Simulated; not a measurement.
# Phonons of VGaGe in the AlB2 type

Question: is the lattice of VGaGe in the AlB2 type stable, and if so, what are its coupling constant and resistivity?

Main program and level: unnamed code; DFT LDA, scalar-relativistic, plane waves, PAW; PAW set soft_1.

Most raw output is cut from this account.

The structure was built from a prototype and need not be the compound's stable phase.

## Step 1: The starting structure

The structure is hexagonal, space group P-6m2 (No. 187). The conventional cell has a = 3.948 Å, b = 3.948 Å, c = 4.146 Å, α = 90.00°, β = 90.00°, γ = 120.00°. V has 6 Ga at 3.08 Å and 6 Ge at 3.08 Å nearest. Nearest to Ga lie 3 Ge at 2.28 Å and 6 V at 3.08 Å. Nearest to Ge lie 3 Ga at 2.28 Å and 6 V at 3.08 Å. Farther neighbours are not listed.

## Step 2: Rough relaxation

The start is far from rest, so a relaxation with loose thresholds does the first part.

input.yaml

```yaml
crystal:
  lattice:
    - [3.94836, 0.0, 0.0]
    - [-1.97418, 3.41938, 0.0]
    - [0.0, 0.0, 4.14578]
  atoms:
    - { symbol: V, position: [0.0, 0.0, 0.0] }
    - { symbol: Ga, position: [0.33333333, 0.66666667, 0.5] }
    - { symbol: Ge, position: [0.66666667, 0.33333333, 0.5] }
kpoints:
  mp_grid: { grid: [6, 6, 6] }
hamiltonian:
  xc: lda
  pseudopotentials: { kind: paw, paw: { folder: soft_1 }, xc_functional: pbe }
scf:
  occupations: { method: gaussian, width: 0.1 }
output:
  forces: true
  stress: true
  eigenvalues: true
relax:
  adjacent_minimum: "off"
  f_tol: 0.05
  max_steps: 80
  cell: { stress_tol: 0.5 }
```

Command:

```console
$ dft run input.yaml --threads 4 --pin off --max-ram 12288MiB --backend cpu --events-out ev --progress --plain --runs-dir out
```

Wall time 20 s (4 threads of Arm Neoverse V1, shared host); peak memory 0.42 GiB.

This run has no spin polarisation, although V can carry a moment.

The steps of the relaxation:

```
step  energy less that of the first step (eV)  largest force component (eV/Å)  pressure (GPa)  volume (Å³)
   1                                   0.0000                          0.0000           -9.15        55.97
   2                                  -0.3887                          0.0000           -7.92        53.09
   3                                  -0.7484                          0.0000           -6.22        50.36
   4                                  -1.0690                          0.0000           -6.23        48.74
   5                                  -1.3222                          0.0000           -2.95        45.95
   6                                  -1.5571                          0.0000           -0.78        43.96
   7                                  -1.8544                          0.0000            0.73        42.54
   8                                  -2.2452                          0.0000            3.88        41.12
   9                                  -2.5424                          0.0000            6.05        40.34
  10                                  -2.5819                          0.0000           -1.18        42.47
  11                                  -2.5835                          0.0000            0.05        42.08
 12*                                  -2.5915                          0.0000            0.39        42.08
  13                                  -2.5918                          0.0000           -0.01        42.22
 14*                                  -2.5918                          0.0000           -0.01        42.22
```

Relaxation steps marked * repeat the geometry before them on a plane-wave basis chosen anew for their cell, so energy and pressure can jump there.

The run keeps the 12 symmetry operations that it works with, so distortions that break them were not tested.

```
     cell as run  before  after   change
           a (Å)   3.948  4.394  +11.3 %
           b (Å)   3.948  4.394  +11.3 %
           c (Å)   4.146  2.524  -39.1 %
volume (Å³/atom)   18.66  14.07  -24.6 %
```

Final coordinates:

```xyz
3
Lattice="4.3944 0.0000 0.0000 -2.1972 3.8056 0.0000 0.0000 0.0000 2.5244" Properties=species:S:1:pos:R:3 pbc="T T T"
V     0.0000    0.0000    0.0000
Ga    0.0000    2.5371    1.2622
Ge    2.1972    1.2685    1.2622
```

This step gave:

```yaml
pressure: -0.005764 GPa
volume_per_atom: 14.07 Å³/atom
metallic_on_mesh: yes
gap_on_the_k_mesh: 0 eV
```

The largest force is now zero by symmetry and the largest stress component 0.093 GPa.

## Step 3: Relaxing cell and atoms

The structure is brought to rest under this functional.

input.yaml, the sections that differ from step 2:

```yaml
crystal:
  lattice:
    - [4.3943535933, 0.0, 0.0]
    - [-2.1971767966, 3.805621845, 0.0]
    - [0.0, 0.0, 2.5243791532]
  atoms:
    - { symbol: V, position: [0.0, 0.0, 0.0] }
    - { symbol: Ga, position: [0.3333333333, 0.6666666667, 0.5] }
    - { symbol: Ge, position: [0.6666666667, 0.3333333333, 0.5] }
kpoints:
  mp_grid: { grid: [9, 9, 12] }
relax:
  adjacent_minimum: "off"
  f_tol: 0.005
  max_steps: 80
  cell: { stress_tol: 0.05 }
# hamiltonian, scf, output: as in step 2
```

It took 12 s on 4 threads; peak memory 0.47 GiB.

Relaxation path:

```
step  energy less that of the first step (eV)  largest force component (eV/Å)  pressure (GPa)  volume (Å³)
   1                                   0.0000                          0.0000           -0.71        42.22
   2                                  -0.0007                          0.0000            0.00        41.99
   3                                  -0.0008                          0.0000            0.01        41.98
   4                                  -0.0006                          0.0000            0.01        41.98
```

The log counts 1 steps on a newly chosen plane-wave basis, not all of them marked here; energy and pressure can jump at such steps.

| conventional cell, symmetrised | before | after | change |
| --- | --- | --- | --- |
| a (Å) | 4.394 | 4.383 | -0.3 % |
| b (Å) | 4.394 | 4.383 | -0.3 % |
| c (Å) | 2.524 | 2.524 | -0.0 % |
| volume (Å³/atom) | 14.07 | 13.99 | -0.6 % |

Final coordinates:

```
V Ga Ge
1.0
     4.38258    0.00000    0.00000
    -2.19129    3.79543    0.00000
     0.00000    0.00000    2.52383
V Ga Ge
1 1 1
Direct
  0.00000 0.00000 0.00000
  0.33333 0.66667 0.50000
  0.66667 0.33333 0.50000
```

Numbers from this step:

```yaml
pressure: 0.009925 GPa
volume_per_atom: 13.99 Å³/atom
```

The largest force is now zero by symmetry and the largest stress component 0.037 GPa.

## Step 4: Tight relaxation

No force is left; the cell is relaxed once more with another smearing and tight thresholds.

input.yaml, the sections that differ from step 3:

```yaml
crystal:
  lattice:
    - [4.3825798859, 0.0, 0.0]
    - [-2.1912899429, 3.7954255153, 0.0]
    - [0.0, 0.0, 2.5238297781]
  atoms:
    - { symbol: V, position: [0.0, 0.0, 0.0] }
    - { symbol: Ga, position: [0.3333333333, 0.6666666667, 0.5] }
    - { symbol: Ge, position: [0.6666666667, 0.3333333333, 0.5] }
scf:
  occupations: { method: methfessel_paxton, width: 0.2 }
relax:
  adjacent_minimum: "off"
  f_tol: 0.001
  max_steps: 60
  cell: { stress_tol: 0.01 }
# kpoints, hamiltonian, output: as in step 3
```

The job ended after 10 s (4 threads; peak memory 0.46 GiB; 40 s of CPU time).

Little changed from the start: no atom moved by 0.005 Å and no cell edge by 0.1 %.

Numbers from this step:

| Quantity | Value |
| --- | --- |
| pressure | 0.001390 GPa |
| volume per atom | 14.00 Å³/atom |

The largest force is now zero by symmetry and the largest stress component 0.0022 GPa, small enough for phonons.

## Step 5: Phonons by linear response: q 2×2×2, k 4×4×6

Couplings are defined for a stable lattice alone, so phonons come first.

input.yaml

```yaml
crystal:
  lattice:
    - [4.3832754853, 0.0, 0.0]
    - [-2.1916377426, 3.7960279221, 0.0]
    - [0.0, 0.0, 2.523455066]
  atoms:
    - { symbol: V, position: [0.0, 0.0, 0.0] }
    - { symbol: Ga, position: [0.3333333333, 0.6666666667, 0.5] }
    - { symbol: Ge, position: [0.6666666667, 0.3333333333, 0.5] }
kpoints:
  mp_grid: { grid: [4, 4, 6] }
hamiltonian:
  xc: lda
  pseudopotentials: { kind: paw, paw: { folder: soft_1 }, xc_functional: pbe }
scf:
  occupations: { method: methfessel_paxton, width: 0.2 }
output:
  eigenvalues: true
phonons:
  method: dfpt
  qmesh: [2, 2, 2]
  temperatures: { t_max: 1000, t_step: 50 }
  qpath:
    path:
      - [[0.0, 0.0, 0.0], [0.5, 0.0, 0.0], [0.33333333, 0.33333333, 0.0], [0.0, 0.0, 0.0], [0.0, 0.0, 0.5], [0.5, 0.0, 0.5], [0.33333333, 0.33333333, 0.5], [0.0, 0.0, 0.5]]
      - [[0.5, 0.0, 0.5], [0.5, 0.0, 0.0]]
      - [[0.33333333, 0.33333333, 0.5], [0.33333333, 0.33333333, 0.0]]
    npoints: 10
```

Wall time 29 s (4 threads); peak memory 0.52 GiB.

This step gave:

```
share of imaginary modes in the plain interpolation between solved wavevectors : 0.0189
highest frequency, solved or plainly interpolated                              : 270.3 cm⁻¹
```

Solved on the 2×2×2 mesh alone; all other wavevectors are interpolated. Phonon branches along the path, in cm⁻¹:

```csv
point,branch 1,branch 2,branch 3,branch 4,branch 5,branch 6,branch 7,branch 8,branch 9
Γ,0,0,0,78,106,117,117,217,217
halfway,-32,46,70,90,90,123,135,219,233
M,-72,68,70,85,114,147,151,215,249
halfway,-76,68,70,84,121,142,164,212,249
K,-80,71,71,83,126,137,188,199,249
halfway,-42,48,70,88,106,124,139,220,236
Γ,0,0,0,78,106,117,117,217,217
halfway,72,72,160,173,180,180,188,216,216
A,90,90,213,213,216,230,232,232,256
halfway,75,109,195,195,200,210,219,232,267
L,60,133,151,169,175,205,223,235,270
halfway,53,144,151,168,169,191,230,240,264
H,47,155,159,165,168,168,233,249,255
halfway,70,116,186,192,194,203,223,235,267
A,90,90,213,213,216,230,232,232,256
jump to L,60,133,151,169,175,205,223,235,270
halfway,64,112,128,143,148,175,206,214,237
M,-72,68,70,85,114,147,151,215,249
jump to H,47,155,159,165,168,168,233,249,255
halfway,60,107,124,133,174,177,200,206,241
K,-80,71,71,83,126,137,188,199,249
```

Lowest modes at the softest wavevector of the mesh. Modes at q = (0.000, 0.500, 0.000), with each element's share of the kinetic energy (negative means imaginary):

```csv
mode,frequency (cm⁻¹),V %,Ga %,Ge %
1,-72.1,96,3,0
2,68.4,0,50,50
3,69.6,1,3,97
4,85.3,3,94,3
5,114.2,98,2,0
6,146.6,88,4,8
```

Displacements in mode 1 (-72.1 cm⁻¹), the largest set to 1, in the home cell:
```
V1   0.00  0.00  1.00
Ga2  0.00  0.00 -0.16
Ge3  0.00  0.00  0.04
```

Displacements in mode 5 (114.2 cm⁻¹), the largest set to 1, in the home cell:
```
V1   0.00  1.00  0.00
Ga2  0.00  0.13  0.00
Ge3  0.00 -0.04  0.00
```

Among the solved wavevectors the lowest mode, translations apart, is -72.1 cm⁻¹, imaginary.

## Step 6: Phonons by linear response: q 3×3×3, k 6×6×9

An imaginary mode on so few k-points may come from the sampling, so the phonons are repeated with another q and k mesh.

Edit input.yaml of step 5 so:

```diff
@@ -10,3 +10,3 @@
 kpoints:
-  mp_grid: { grid: [4, 4, 6] }
+  mp_grid: { grid: [6, 6, 9] }
 hamiltonian:
@@ -20,3 +20,3 @@
   method: dfpt
-  qmesh: [2, 2, 2]
+  qmesh: [3, 3, 3]
   temperatures: { t_max: 1000, t_step: 50 }
```

It took 2.9 min on 4 threads; peak memory 0.9 GiB.

Numbers from this step:

* share of imaginary modes in the plain interpolation between solved wavevectors: 0.0093
* highest frequency, solved or plainly interpolated: 264.2 cm⁻¹

Solved on the 3×3×3 mesh alone; all other wavevectors are interpolated. The phonon branches at the labelled points (cm⁻¹):

| point | branch 1 | branch 2 | branch 3 | branch 4 | branch 5 | branch 6 | branch 7 | branch 8 | branch 9 |
| --- | --- | --- | --- | --- | --- | --- | --- | --- | --- |
| Γ | 0 | 0 | 0 | 74 | 110 | 125 | 125 | 232 | 232 |
| halfway | -46 | 44 | 57 | 86 | 92 | 101 | 130 | 224 | 238 |
| M | -49 | 54 | 60 | 76 | 83 | 120 | 145 | 214 | 242 |
| halfway | 36 | 40 | 62 | 74 | 82 | 114 | 162 | 206 | 244 |
| K | -18 | 62 | 77 | 79 | 80 | 107 | 184 | 190 | 245 |
| halfway | -45 | 46 | 58 | 85 | 92 | 99 | 137 | 220 | 240 |
| Γ | 0 | 0 | 0 | 74 | 110 | 125 | 125 | 232 | 232 |
| halfway | 72 | 72 | 119 | 119 | 172 | 182 | 193 | 221 | 221 |
| A | 96 | 96 | 118 | 118 | 209 | 209 | 230 | 247 | 262 |
| halfway | 81 | 110 | 143 | 156 | 202 | 213 | 233 | 256 | 262 |
| L | 64 | 132 | 163 | 181 | 186 | 216 | 239 | 256 | 264 |
| halfway | 56 | 142 | 168 | 180 | 182 | 214 | 243 | 253 | 261 |
| H | 48 | 160 | 164 | 173 | 183 | 211 | 249 | 250 | 256 |
| halfway | 75 | 116 | 149 | 163 | 199 | 213 | 234 | 256 | 262 |
| A | 96 | 96 | 118 | 118 | 209 | 209 | 230 | 247 | 262 |
| jump to L | 64 | 132 | 163 | 181 | 186 | 216 | 239 | 256 | 264 |
| halfway | 63 | 121 | 132 | 143 | 163 | 178 | 205 | 212 | 232 |
| M | -49 | 54 | 60 | 76 | 83 | 120 | 145 | 214 | 242 |
| jump to H | 48 | 160 | 164 | 173 | 183 | 211 | 249 | 250 | 256 |
| halfway | 32 | 130 | 140 | 165 | 170 | 176 | 196 | 199 | 236 |
| K | -18 | 62 | 77 | 79 | 80 | 107 | 184 | 190 | 245 |

Lowest modes at the softest wavevector of the mesh. The modes at q = (-0.333, 0.000, 0.000) (shares of kinetic energy by element, %) (negative means imaginary):

```csv
mode,frequency (cm⁻¹),V %,Ga %,Ge %
1,-56.0,94,5,1
2,51.5,25,39,35
3,58.4,0,7,93
4,83.7,5,88,6
5,88.5,71,10,19
6,110.6,86,7,7
```

Displacements in mode 1 (-56.0 cm⁻¹), the largest set to 1, in the home cell (x, y, z of the real part, then of the imaginary part):
```
V1   0.00  0.00  1.00  0.00  0.00  0.01
Ga2  0.00  0.00  0.18  0.00  0.00 -0.07
Ge3  0.00  0.00 -0.02  0.00  0.00  0.08
```

Displacements in mode 4 (83.7 cm⁻¹), the largest set to 1, in the home cell (x, y, z of the real part, then of the imaginary part):
```
V1   0.00  0.00 -0.27  0.00  0.00 -0.10
Ga2  0.00  0.00  1.00  0.00  0.00 -0.01
Ge3  0.00  0.00 -0.06  0.00  0.00  0.25
```

The modes has structure finer than the step of the table below, so its rows give means over 10 cm⁻¹, whole bins alone (the curve runs from -66 to 282 cm⁻¹). Peaks (cm⁻¹: height): Ga 60.7: 0.0156, 84.8: 0.0166, 141.6: 0.0152, 213.7: 0.0398, 235.6: 0.0316; Ge 60.7: 0.0223, 124.1: 0.0161, 213.7: 0.0352, 235.6: 0.0274, 259.6: 0.0118; V 119.8: 0.0371, 130.7: 0.0309, 194.1: 0.00931, 211.5: 0.00975, 240.0: 0.0129, 250.9: 0.0167.

Phonopy on the run's constants, 15x15x21 mesh, Gaussian sigma 2.5 cm⁻¹. The modes by wavenumber; means over each step; values in 1/cm⁻¹/cell:

```csv
wavenumber (cm⁻¹),Ga,Ge,V
-60,5.9e-6,1.2e-6,1.8e-4
-50,6.8e-5,1.1e-5,0.00115
-40,1.3e-4,2.3e-5,0.00195
-30,1.6e-4,3.5e-5,0.00182
-20,2.0e-4,8.5e-5,0.00152
-10,1.9e-4,1.3e-4,6.6e-4
0,1.2e-4,1.2e-4,8.1e-5
10,4.9e-4,5.1e-4,2.3e-4
20,8.8e-4,8.7e-4,8.8e-4
30,0.00263,0.00265,0.00110
40,0.00526,0.00549,0.00205
50,0.0119,0.0125,0.00438
60,0.0143,0.0200,0.00562
70,0.00862,0.0152,0.00472
80,0.0107,0.00990,0.0113
90,0.0116,0.00800,0.0124
100,0.0102,0.00960,0.0159
110,0.00764,0.00660,0.0183
120,0.0116,0.0128,0.0309
130,0.0120,0.0133,0.0285
140,0.0141,0.0131,0.0239
150,0.0102,0.0128,0.0227
160,0.00754,0.00693,0.0205
170,0.00834,0.00749,0.0165
180,0.0103,0.00847,0.0110
190,0.0120,0.0105,0.00591
200,0.0127,0.0105,0.00528
210,0.0288,0.0257,0.00772
220,0.0277,0.0231,0.00603
230,0.0267,0.0230,0.00647
240,0.0240,0.0220,0.0108
250,0.00509,0.00821,0.0143
260,0.00371,0.00962,0.00499
270,3.1e-4,8.0e-4,1.5e-4
```

No LO-TO term; unit eigenvectors of the mass-weighted matrix. Modes at Γ, with each element's share of the kinetic energy:

| mode | frequency (cm⁻¹) | symmetry | V % | Ga % | Ge % |
| --- | --- | --- | --- | --- | --- |
| 1 | 0.0 | unnamed | 26 | 36 | 38 |
| 2 | 0.0 | unnamed | 26 | 36 | 38 |
| 3 | 0.0 | unnamed | 26 | 36 | 38 |
| 4 | 73.5 | A2'' | 9 | 29 | 62 |
| 5 | 109.6 | A2'' | 64 | 35 | 1 |
| 6 | 125.2 | E' | 73 | 10 | 17 |
| 7 | 125.2 | E' | 73 | 10 | 17 |
| 8 | 232.1 | E' | 0 | 54 | 46 |
| 9 | 232.1 | E' | 0 | 54 | 46 |

Displacements in mode 4 (73.5 cm⁻¹), the largest set to 1:
```
V1   0.00  0.00 -0.47
Ga2  0.00  0.00 -0.70
Ge3  0.00  0.00  1.00
```

Displacements in mode 6 (125.2 cm⁻¹), the largest set to 1:
```
V1   0.00  1.00  0.00
Ga2  0.00 -0.31  0.00
Ge3  0.00 -0.40  0.00
```

Among the solved wavevectors the lowest mode, translations apart, is -56 cm⁻¹, imaginary.

## Step 7: Phonons by linear response: Fermi–Dirac smearing of 0.3 eV

The phonons are repeated on the same meshes with a wide Fermi–Dirac smearing, to see whether the soft mode comes from sharp features of the Fermi surface.

Edit input.yaml of step 6 so:

```diff
@@ -15,3 +15,3 @@
 scf:
-  occupations: { method: methfessel_paxton, width: 0.2 }
+  occupations: { method: fermi_dirac, width: 0.3 }
 output:
```

Run time: 3.2 min. Hardware: 4 threads; peak memory 0.91 GiB; 12 min of CPU time.

Numbers from this step:

- share of imaginary modes in the plain interpolation between solved wavevectors: 0.0012
- highest frequency, solved or plainly interpolated: 268.1 cm⁻¹

Solved on the 3×3×3 mesh alone; all other wavevectors are interpolated. The phonon branches at the labelled points (cm⁻¹):

| point | branch 1 | branch 2 | branch 3 | branch 4 | branch 5 | branch 6 | branch 7 | branch 8 | branch 9 |
| --- | --- | --- | --- | --- | --- | --- | --- | --- | --- |
| Γ | 0 | 0 | 0 | 72 | 111 | 137 | 137 | 224 | 224 |
| halfway | 43 | 44 | 69 | 100 | 101 | 130 | 145 | 222 | 235 |
| M | 59 | 60 | 72 | 95 | 120 | 140 | 156 | 213 | 244 |
| halfway | 34 | 62 | 76 | 97 | 122 | 147 | 162 | 207 | 241 |
| K | -23 | 62 | 78 | 100 | 126 | 143 | 183 | 194 | 239 |
| halfway | 42 | 49 | 69 | 100 | 114 | 128 | 147 | 220 | 237 |
| Γ | 0 | 0 | 0 | 72 | 111 | 137 | 137 | 224 | 224 |
| halfway | 70 | 70 | 137 | 137 | 169 | 176 | 200 | 216 | 216 |
| A | 94 | 94 | 140 | 140 | 207 | 207 | 228 | 242 | 268 |
| halfway | 77 | 108 | 138 | 148 | 200 | 210 | 233 | 248 | 266 |
| L | 59 | 130 | 144 | 160 | 184 | 213 | 241 | 253 | 264 |
| halfway | 52 | 141 | 150 | 164 | 179 | 211 | 244 | 253 | 262 |
| H | 45 | 156 | 159 | 165 | 167 | 209 | 249 | 254 | 260 |
| halfway | 71 | 114 | 140 | 152 | 197 | 210 | 235 | 250 | 265 |
| A | 94 | 94 | 140 | 140 | 207 | 207 | 228 | 242 | 268 |
| jump to L | 59 | 130 | 144 | 160 | 184 | 213 | 241 | 253 | 264 |
| halfway | 60 | 130 | 130 | 143 | 167 | 186 | 206 | 212 | 230 |
| M | 59 | 60 | 72 | 95 | 120 | 140 | 156 | 213 | 244 |
| jump to H | 45 | 156 | 159 | 165 | 167 | 209 | 249 | 254 | 260 |
| halfway | 27 | 136 | 142 | 163 | 168 | 182 | 202 | 203 | 234 |
| K | -23 | 62 | 78 | 100 | 126 | 143 | 183 | 194 | 239 |

Lowest modes at the softest wavevector of the mesh. The modes at q = (-0.333, -0.333, 0.000) (shares of kinetic energy by element, %) (negative means imaginary):

| mode | frequency (cm⁻¹) | V % | Ga % | Ge % |
| --- | --- | --- | --- | --- |
| 1 | -23.3 | 0 | 48 | 52 |
| 2 | 61.9 | 0 | 0 | 100 |
| 3 | 78.5 | 0 | 100 | 0 |
| 4 | 99.6 | 100 | 0 | 0 |
| 5 | 125.9 | 82 | 18 | 0 |
| 6 | 142.8 | 93 | 0 | 7 |

Displacements in mode 1 (-23.3 cm⁻¹), the largest set to 1, in the home cell (x, y, z of the real part, then of the imaginary part):
```
V1   0.00  0.00  0.00  0.00  0.00  0.00
Ga2 -0.03  0.99  0.00 -0.99 -0.03  0.00
Ge3 -0.88 -0.47  0.00 -0.47  0.88  0.00
```

Displacements in mode 3 (78.5 cm⁻¹), the largest set to 1, in the home cell:
```
V1   0.00  0.00  0.00
Ga2  0.00  0.00 -1.00
Ge3  0.00  0.00  0.00
```

Among the solved wavevectors the lowest mode, translations apart, is -23.3 cm⁻¹, imaginary.

## Step 8: Results

```yaml
phonon_run_of_the_rows_without_a_label_of_their_own: LDA, q 3×3×3, k 6×6×9
softest_mode_on_the_q_mesh: -56 cm⁻¹ at q = (-0.333, 0, 0)
highest_frequency_solved_or_plainly_interpolated: 264 cm⁻¹
```

In words: The lattice is dynamically unstable at this level: a mode at q = (-0.333, 0, 0) is imaginary, 56i cm⁻¹, so no harmonic coupling constant or resistivity is defined for this structure. These meshes are coarse, and single modes of a metal can move by tens of cm⁻¹ with the k mesh. The coarser mesh found an imaginary mode at another wavevector, which this mesh lacks. The phonon runs are not spin-polarised. The PAW files were made for PBE; under other functionals the run regenerates their frozen core. The structure was built by hand as an ordered model, and its stability against other phases was not tested.

[Logs are printed without paths, hosts, clocks, repeated set-up lines and the standing remarks that a program may print on its own settings, such as how far it seeks lower states.]

[Hosts, paths, dates, database ids (printed as entryN), source tags and the programs' standing remarks are cut or masked in the printed files.]
